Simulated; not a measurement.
## λ, α²F and ρ(T) of CoRe in the Bh ordering

Question: is the lattice of CoRe in the Bh ordering stable, and if so, what are its coupling constant and resistivity?

Method: DFT PBEsol, scalar-relativistic, plane waves, PAW, in the first sound run; inputs show where later runs differ.

The structure was built from a prototype and need not be the compound's stable phase.

### 1. The structure

It takes space group P-6m2 (No. 187, hexagonal). The conventional cell has a = 2.633 Å, b = 2.633 Å, c = 4.299 Å, α = 90.00°, β = 90.00°, γ = 120.00°. Nearest to Co lie 6 Co at 2.63 Å and 6 Re at 2.63 Å. Nearest to Re lie 6 Re at 2.63 Å and 6 Co at 2.63 Å. Farther neighbours are not listed.

Structure file:

```cif
data_structure
_symmetry_space_group_name_H-M 'P-6m2'
_symmetry_Int_Tables_number 187
_cell_length_a 2.6328
_cell_length_b 2.6328
_cell_length_c 4.2994
_cell_angle_alpha 90.000
_cell_angle_beta 90.000
_cell_angle_gamma 120.000
_cell_volume 25.81
loop_
_atom_site_label
_atom_site_type_symbol
_atom_site_symmetry_multiplicity
_atom_site_Wyckoff_symbol
_atom_site_fract_x
_atom_site_fract_y
_atom_site_fract_z
_atom_site_occupancy
Co1 Co 1 a 0.00000 0.00000 0.00000 1
Re1 Re 1 d 0.33333 0.66667 0.50000 1
```

### 2. Quick single point

One cheap point first: pressure, gap and cost.

File input.yaml:

```yaml
crystal:
  lattice:
    - [2.63281, 0.0, 0.0]
    - [-1.3164, 2.28008, 0.0]
    - [0.0, 0.0, 4.29938]
  atoms:
    - { symbol: Co, position: [0.33333333, 0.66666667, 0.25], spin: 1.8 }
    - { symbol: Re, position: [0.66666667, 0.33333333, 0.75] }
kpoints:
  mp_grid: { grid: [9, 9, 4] }
hamiltonian:
  xc: pbesol
scf:
  occupations: { method: gaussian, width: 0.1 }
  lower_state_search: "off"
output:
  forces: true
  stress: true
  eigenvalues: true
  populations: true
magnetization:
  spin_polarized: true
```

Run with:

```sh
dft run input.yaml --threads 4 --pin off --max-ram 8192MiB --backend cpu --events-out ev --progress --plain --runs-dir out
```

Numbers of over 12 decimals in the logs are rounded to 6 here.

Output:

```text
[the first part of the log is left out]
  E_kinetic    = 995.194313
  E_local      = -3757.680696  (includes V_loc(G=0)·N_el)
  E_nonlocal   = 505.593230
  E_hartree    = 1543.821948
  E_xc         = -559.089100
  E_vxc        = -508.647835  (∫ρ·V_xc dr)
  E_paw        = -10012.502536  (= ΣΔE_a)
  E_vpaw       = -631.050012  (= ΣTr[D̂ρ^β])
  E_aug_tail   = -0.000018  (compensation charges beyond the density's cutoff)
  E_ewald      = -4545.815289
  E_core_change = 0.421681  (= ΣΔE_core)
  E_smearing   = -0.007191  (= −TS)
  E_closure    = -0.000000  (closes the sum)
  Σ components = -15830.063657   (vs F -15830.063657, Δ=0.00e0)
--- Forces (eV/Å), atoms counted from 1 ---
  atom   1  Co     0.00000000     0.00000000     0.00000000
  atom   2  Re    -0.00000000    -0.00000000     0.00000000
  max |Σ_I F_I| component: 2.78e-17 eV/Å
--- Stress (GPa, compression-positive) ---
       -3.080654      -0.000000       0.000000
        0.000000      -3.080654       0.000000
        0.000000       0.000000     -21.286335
  P = ⅓ Tr σ = -9.1492 GPa (-91.492 kbar)
--- Band table (eV; the first three rows and the last of 72) ---
  k-point 0 ↑: bands = ["-73.6359", "-58.6774", "-37.0883", "-36.9428", "-36.9428", "-20.6264", "-19.8371", "-19.8371", "11.7704", "15.3640", "19.2791", "19.4630", "19.4630", "20.0397", "20.0397", "20.1835", "20.1835", "21.4186", "23.9263", "23.9263", "29.8062"]
  k-point 1 ↑: bands = ["-73.6359", "-58.6776", "-37.0868", "-36.9428", "-36.9428", "-20.6342", "-19.8372", "-19.8372", "12.3154", "15.3749", "19.0831", "19.3291", "19.3291", "19.6852", "19.6852", "19.8919", "20.7366", "20.7366", "23.9095", "23.9095", "31.8638"]
  k-point 2 ↑: bands = ["-73.6358", "-58.6777", "-37.0853", "-36.9427", "-36.9427", "-20.6419", "-19.8372", "-19.8372", "13.1035", "15.2128", "18.5281", "18.9491", "19.3040", "19.3040", "19.4369", "19.4369", "21.0978", "21.0978", "23.8674", "23.8674", "33.7899"]
  k-point 35 ↓: bands = ["-72.7356", "-58.5464", "-36.3695", "-36.0996", "-36.0977", "-20.8500", "-20.8466", "-20.4326", "17.0897", "17.5460", "18.2469", "18.3814", "18.8848", "19.7126", "20.7731", "21.0667", "22.1630", "23.6888", "26.8709", "29.9872", "30.2781"]
--- Löwdin populations: 2 sites ---
  site symbol       q [e]    m [muB]
     0     Co     16.6961     0.7316
     1     Re     14.9303    -0.0547
  spilling = 0.011675 (of n_electrons = 32.000000)
```

Run time: 2.4 s. Hardware: 4 threads of Arm Neoverse V2, shared host; peak memory 0.32 GiB.

This step gave:

```
magnetization          : 0.6586 μB
absolute magnetization : 0.8339 μB
site moments           : 0.7442, -0.04707 μB
pressure               : -9.149 GPa
volume per atom        : 12.90 Å³
metallic on mesh       : yes
gap on the k-mesh      : 0 eV
```

The start is at -9.1 GPa on this mesh and has no gap.

### 3. Rough relaxation

Large forces or a large pressure at the start call for a first relaxation with loose thresholds.

input.yaml, the sections that differ from step 2:

```yaml
crystal:
  lattice:
    - [2.63281, 0.0, 0.0]
    - [-1.3164, 2.28008, 0.0]
    - [0.0, 0.0, 4.29938]
  atoms:
    - { symbol: Co, position: [0.33333333, 0.66666667, 0.25], spin: 0.82 }
    - { symbol: Re, position: [0.66666667, 0.33333333, 0.75] }
kpoints:
  mp_grid: { grid: [9, 9, 6] }
scf:
  occupations: { method: gaussian, width: 0.1 }
relax:
  adjacent_minimum: "off"
  f_tol: 0.05
  max_steps: 80
  cell: { stress_tol: 0.5 }
# hamiltonian, output, magnetization: as in step 2
```

Output:

```text
[...]
Crystal: 2 atoms, lattice volume = 25.809 Å³
Basis set: ecut = 420 eV, 525 PW (Γ), exchange–correlation on 36×36×60 points (8 copies of the dense FFT grid, shifted against one another)
Bands: 21, of which v1, the nominal top of the filled ones, is band 16 counted from 1 (15 counted from 0)
Symmetry: 12 space group operations
[...]
k-points: 48 of 486 (time reversal used)
[...]
Starting moments: Σ|m| = 0.82 μB on 1 of 2 sites
[...]
SCF iter   1: F=—  HF=-15830.191845 eV  |F-HF|=—  |Δ(HF+E_count)|=         —  Δρ=6.57e-2 (↑5.61e-2 ↓6.57e-2)  dr2=2.31e0  dr2_m=3.26e-2  M=0.704 μB ∫|m|=0.862 μB  β_m=0.30  ethr=3.10e-3  ⟨swp⟩=4.4  Hψ=7645  notcnv=0
[...]
SCF iter  16: F=-15830.067236 eV  HF=-15830.067236 eV  |F-HF|=2.65e-9  |Δ(HF+E_count)|=  1.20e-10  Δρ=1.77e-6 (↑1.77e-6 ↓1.51e-6)  dr2=2.94e-9  dr2_m=5.36e-12  M=0.384 μB ∫|m|=0.561 μB  ethr=2.25e-11  ⟨swp⟩=4.3  Hψ=6089  notcnv=0
at 1 of the mixer's solves, the last at iteration 6, it left a direction of its history that read negative out of its fit and stepped the other way along it
SCF 1 converged in 16 iterations: F = -15830.067236 eV  dr2 = 2.94e-9
[...]
relax step   1: F+E_penalty+E_count = -15830.06723615 eV  Δ(F+E_penalty+E_count) = +0.000e0 eV  max|allowed force component| = 9.252e-18 eV/Å  Δτ_max = 0.0000 Å  P = -9.906 GPa  Ω = 25.809 Å³  (16 SCF iters, dr2 threshold 1.00e-7 eV, accepted)
Crystal: 2 atoms, lattice volume = 24.606 Å³
Basis set: ecut = 420 eV, 487 PW (Γ), exchange–correlation on 36×36×60 points (8 copies of the dense FFT grid, shifted against one another)
[...]
Starting moments: Σ|m| = 0.82 μB on 1 of 2 sites; this step starts from the density that it was given
[...]
iter 1 solved again at ethr=1.79e-4 eV; its pass at ethr=3.10e-3 eV (dr2=5.73e-2 eV) is discarded
[...]
SCF iter  11: F=-15830.150228 eV  HF=-15830.150228 eV  |F-HF|=4.63e-9  |Δ(HF+E_count)|=   1.19e-8  Δρ=2.90e-6 (↑1.90e-6 ↓2.90e-6)  dr2=4.92e-9  dr2_m=5.92e-11  M=0.273 μB ∫|m|=0.386 μB  ethr=3.08e-11  ⟨swp⟩=4.3  Hψ=6850  notcnv=0
SCF 2 converged in 11 iterations: F = -15830.150228 eV  dr2 = 4.92e-9
relax step   2: F+E_penalty+E_count = -15830.15022778 eV  Δ(F+E_penalty+E_count) = -8.299e-2 eV  max|allowed force component| = 9.252e-18 eV/Å  Δτ_max = 0.0000 Å  P = +3.687 GPa  Ω = 24.606 Å³  energy of the carried Pulay correction = +1.294e-3 eV  (11 SCF iters, dr2 threshold 2.00e-7 eV, accepted)
Crystal: 2 atoms, lattice volume = 24.967 Å³
[...]
SCF iter  11: F=-15830.152415 eV  HF=-15830.152415 eV  |F-HF|=1.14e-8  |Δ(HF+E_count)|=   2.89e-8  Δρ=4.55e-6 (↑2.50e-6 ↓4.55e-6)  dr2=1.24e-8  dr2_m=2.54e-10  M=0.289 μB ∫|m|=0.412 μB  ethr=8.49e-11  ⟨swp⟩=3.7  Hψ=7164  notcnv=0
SCF 3 converged in 11 iterations: F = -15830.152415 eV  dr2 = 1.24e-8
relax step   3: F+E_penalty+E_count = -15830.15241469 eV  Δ(F+E_penalty+E_count) = -2.187e-3 eV  max|allowed force component| = 6.476e-17 eV/Å  Δτ_max = 0.0000 Å  P = -1.309 GPa  Ω = 24.967 Å³  energy of the carried Pulay correction = +9.010e-4 eV  (11 SCF iters, dr2 threshold 2.00e-7 eV, accepted)
[...]
relax step   4: F+E_penalty+E_count = -15830.15299095 eV  Δ(F+E_penalty+E_count) = -5.763e-4 eV  max|allowed force component| = 6.939e-17 eV/Å  Δτ_max = 0.0000 Å  P = -0.025 GPa  Ω = 24.874 Å³  energy of the carried Pulay correction = +1.002e-3 eV  (10 SCF iters, dr2 threshold 2.00e-7 eV, accepted)
[...]
SCF iter  11: F=-15830.152239 eV  HF=-15830.152239 eV  |F-HF|=5.46e-11  |Δ(HF+E_count)|=  5.82e-11  Δρ=2.66e-7 (↑2.12e-7 ↓2.66e-7)  dr2=5.74e-11  dr2_m=1.75e-13  M=0.288 μB ∫|m|=0.408 μB  ethr=1.00e-12  ⟨swp⟩=1.9  Hψ=6008  notcnv=0
SCF 5 converged in 11 iterations: F = -15830.152239 eV  dr2 = 5.74e-11
relax step   5: F+E_penalty+E_count = -15830.15223859 eV  Δ(F+E_penalty+E_count) = +7.524e-4 eV  max|allowed force component| = 6.476e-17 eV/Å  Δτ_max = 0.0000 Å  P = -0.044 GPa  Ω = 24.874 Å³  stress off target by 1.04e-1 GPa  SCF on the basis re-selected at this cell (its energy is not comparable with the rows above)  (11 SCF iters)
basis re-selected at this cell: Δ(F+E_penalty+E_count) = +7.524e-4 eV, ΔP = -0.019 GPa vs the last step (what re-selecting the basis moved, of the pressure what is left beyond the Pulay correction that the steps carried, after the strain that the cell walked since its last selection, with what the two solves' SCF thresholds leave and, on support functions, any second-order correction that the steps lacked; it is no m [...]
SCF converged after 11 iterations
Magnetization: 0.2879 μB (16.1439 up, 15.8561 down)
Absolute magnetization: 0.4075 μB (∫|ρ↑−ρ↓|, with the PAW one-centre terms)
[...]
Per-site moments (μB) at R_I (Å): [(0.346081, 1.055746), (-0.032405, 1.055746)]
Free energy (F): -15830.152239 eV
[...]
Internal energy: -15830.142826 eV  (E = F + TS)
E sigma→0 (E₀):  -15830.147532 eV
Entropy (-TS):   -0.009413 eV (-4.706 meV/atom)
Fermi energy:    22.405941 eV
[...]
--- Stress (GPa, compression-positive) ---
       -0.013676       0.000000       0.000000
        0.000000      -0.013676       0.000000
        0.000000       0.000000      -0.104087
  P = ⅓ Tr σ = -0.0438 GPa (-0.438 kbar)
--- Band table (eV; the first three rows and the last of 96) ---
  k-point 0 ↑: bands = [... 12 lower, 20.5663, 21.0264, 21.0264, 21.0659, 21.0659, 22.9615, 24.8833, 24.8833, ... 1 higher]
  k-point 1 ↑: bands = [... 12 lower, 20.4366, 20.8132, 20.8132, 21.5010, 21.5010, 22.0691, 24.8904, 24.8904, ... 1 higher]
  k-point 2 ↑: bands = [... 12 lower, 20.1474, 20.5252, 20.5505, 20.5505, 22.0416, 22.0416, 24.8646, 24.8646, ... 1 higher]
  k-point 47 ↓: bands = [... 12 lower, 19.7553, 20.4386, 21.6266, 21.8971, 22.8645, 24.6716, 27.7346, 31.3132, ... 1 higher]
--- Relaxed structure (4 steps of the walk, 4 accepted, 1 SCFs on fresh bases) ---
  F+E_penalty+E_count = -15830.15223859 eV   max|allowed force component| = 6.476e-17 eV/Å   (the final SCF, on the basis selected at the relaxed cell)
  cell:  # Å, volume = 24.8737 Å³
    - [2.643957, -2.898973777353823e-6, 0.0]
    - [-1.321976, 2.289735, 0.0]
    - [0.0, 0.0, 4.108661]
  atoms:
    - { symbol: Co, position: [0.333333, 0.666667, 0.25] }
    - { symbol: Re, position: [0.666667, 0.333333, 0.750000] }
--- Löwdin populations: 2 sites ---
  site symbol       q [e]    m [muB]
     0     Co     16.7115     0.3409
     1     Re     14.9297    -0.0400
  spilling = 0.011213 (of n_electrons = 32.000000)
```

Wall time 11 s (4 threads); peak memory 0.37 GiB; 39 s of CPU time.

Relaxation path:

```
step  energy less that of the first step (eV)  largest force component (eV/Å)  pressure (GPa)  volume (Å³)
   1                                   0.0000                          0.0000           -9.91        25.81
   2                                  -0.0830                          0.0000            3.69        24.61
   3                                  -0.0852                          0.0000           -1.31        24.97
   4                                  -0.0858                          0.0000           -0.02        24.87
  5*                                  -0.0850                          0.0000           -0.04        24.87
```

Relaxation steps marked * repeat the geometry before them on a plane-wave basis chosen anew for their cell, so energy and pressure can jump there.

The run keeps the 12 symmetry operations that it works with, so distortions that break them were not tested.

| conventional cell, symmetrised | before | after | change |
| --- | --- | --- | --- |
| a (Å) | 2.633 | 2.644 | +0.4 % |
| b (Å) | 2.633 | 2.644 | +0.4 % |
| c (Å) | 4.299 | 4.109 | -4.4 % |
| volume (Å³/atom) | 12.90 | 12.44 | -3.6 % |

The relaxed structure:

```xyz
2
Lattice="2.6440 0.0000 0.0000 -1.3220 2.2897 0.0000 0.0000 0.0000 4.1087" Properties=species:S:1:pos:R:3 pbc="T T T"
Co    0.0000    1.5265    1.0272
Re    1.3220    0.7632    3.0815
```

Numbers from this step:

```
magnetization          : 0.2879 μB
absolute magnetization : 0.4075 μB
site moments           : 0.3461, -0.03240 μB
pressure               : -0.04381 GPa
volume per atom        : 12.44 Å³
```

The largest force is now zero by symmetry and the largest stress component 0.10 GPa.

### 4. Relaxing cell and atoms

The structure is brought to rest under this functional.

input.yaml, the sections that differ from step 3:

```yaml
crystal:
  lattice:
    - [2.6439570511, -2.899e-06, 0.0]
    - [-1.321976015, 2.2897354223, 0.0]
    - [0.0, 0.0, 4.108661296]
  atoms:
    - { symbol: Co, position: [0.3333333333, 0.6666666667, 0.25], spin: 0.38 }
    - { symbol: Re, position: [0.6666666667, 0.3333333333, 0.75] }
kpoints:
  mp_grid: { grid: [12, 12, 8] }
relax:
  adjacent_minimum: "off"
  f_tol: 0.005
  max_steps: 80
  cell: { stress_tol: 0.05 }
# hamiltonian, scf, output, magnetization: as in step 3
```

Output:

```text
[the first part of the log is left out]
  E_ewald      = -4603.460253
  E_core_change = 0.421681  (= ΣΔE_core)
  E_smearing   = -0.009561  (= −TS)
  E_closure    = -0.000000  (closes the sum)
  Σ components = -15830.147745   (vs F -15830.147745, Δ=0.00e0)
[...]
--- Stress (GPa, compression-positive) ---
       -0.017695      -0.000000       0.000000
       -0.000000      -0.017695      -0.000000
        0.000000      -0.000000      -0.016368
  P = ⅓ Tr σ = -0.0173 GPa (-0.173 kbar)
--- Band table (eV; the first three rows and the last of 190) ---
[...]
--- Relaxed structure (3 steps of the walk, 3 accepted, 1 SCFs on fresh bases) ---
[...]
cell:  # Å, volume = 24.8326 Å³
    - [2.646469, -2.901720712293222e-6, 0.0]
    - [-1.323232, 2.291911, 0.0]
    - [0.0, 0.0, 4.094094]
  atoms:
    - { symbol: Co, position: [0.333333, 0.666667, 0.250000] }
    - { symbol: Re, position: [0.666667, 0.333333, 0.75] }
--- Löwdin populations: 2 sites ---
  site symbol       q [e]    m [muB]
     0     Co     16.7151     0.0000
     1     Re     14.9296    -0.0000
  spilling = 0.011104 (of n_electrons = 32.000000)
```

Run time: 16 s. Hardware: 4 threads; peak memory 0.44 GiB; 59 s of CPU time.

Relaxation path:

```csv
step,energy less that of the first step (eV),largest force component (eV/Å),pressure (GPa),volume (Å³)
1,0.0000,0.0000,-0.51,24.87
2,-0.0005,0.0000,-0.01,24.83
3,-0.0005,0.0000,-0.02,24.83
4,-0.0005,0.0000,-0.02,24.83
```

The log counts 1 steps on a newly chosen plane-wave basis, not all of them marked here; energy and pressure can jump at such steps.

```csv
"conventional cell, symmetrised",before,after,change
a (Å),2.644,2.646,+0.1 %
b (Å),2.644,2.646,+0.1 %
c (Å),4.109,4.094,-0.4 %
volume (Å³/atom),12.44,12.42,-0.2 %
```

Final coordinates:

```xyz
2
Lattice="2.6465 0.0000 0.0000 -1.3232 2.2919 0.0000 0.0000 0.0000 4.0941" Properties=species:S:1:pos:R:3 pbc="T T T"
Co    0.0000    1.5279    1.0235
Re    1.3232    0.7640    3.0706
```

Numbers from this step:

```
pressure        : -0.01725 GPa
volume per atom : 12.42 Å³
```

The largest force is now zero by symmetry and the largest stress component 0.018 GPa.

(Continued in part 2 of 5.)

[Logs are printed without paths, hosts, clocks, repeated set-up lines and the standing remarks that a program may print on its own settings, such as how far it seeks lower states.]

[Hosts, paths, dates, database ids (printed as entryN), source tags and the programs' standing remarks are cut or masked in the printed files.]
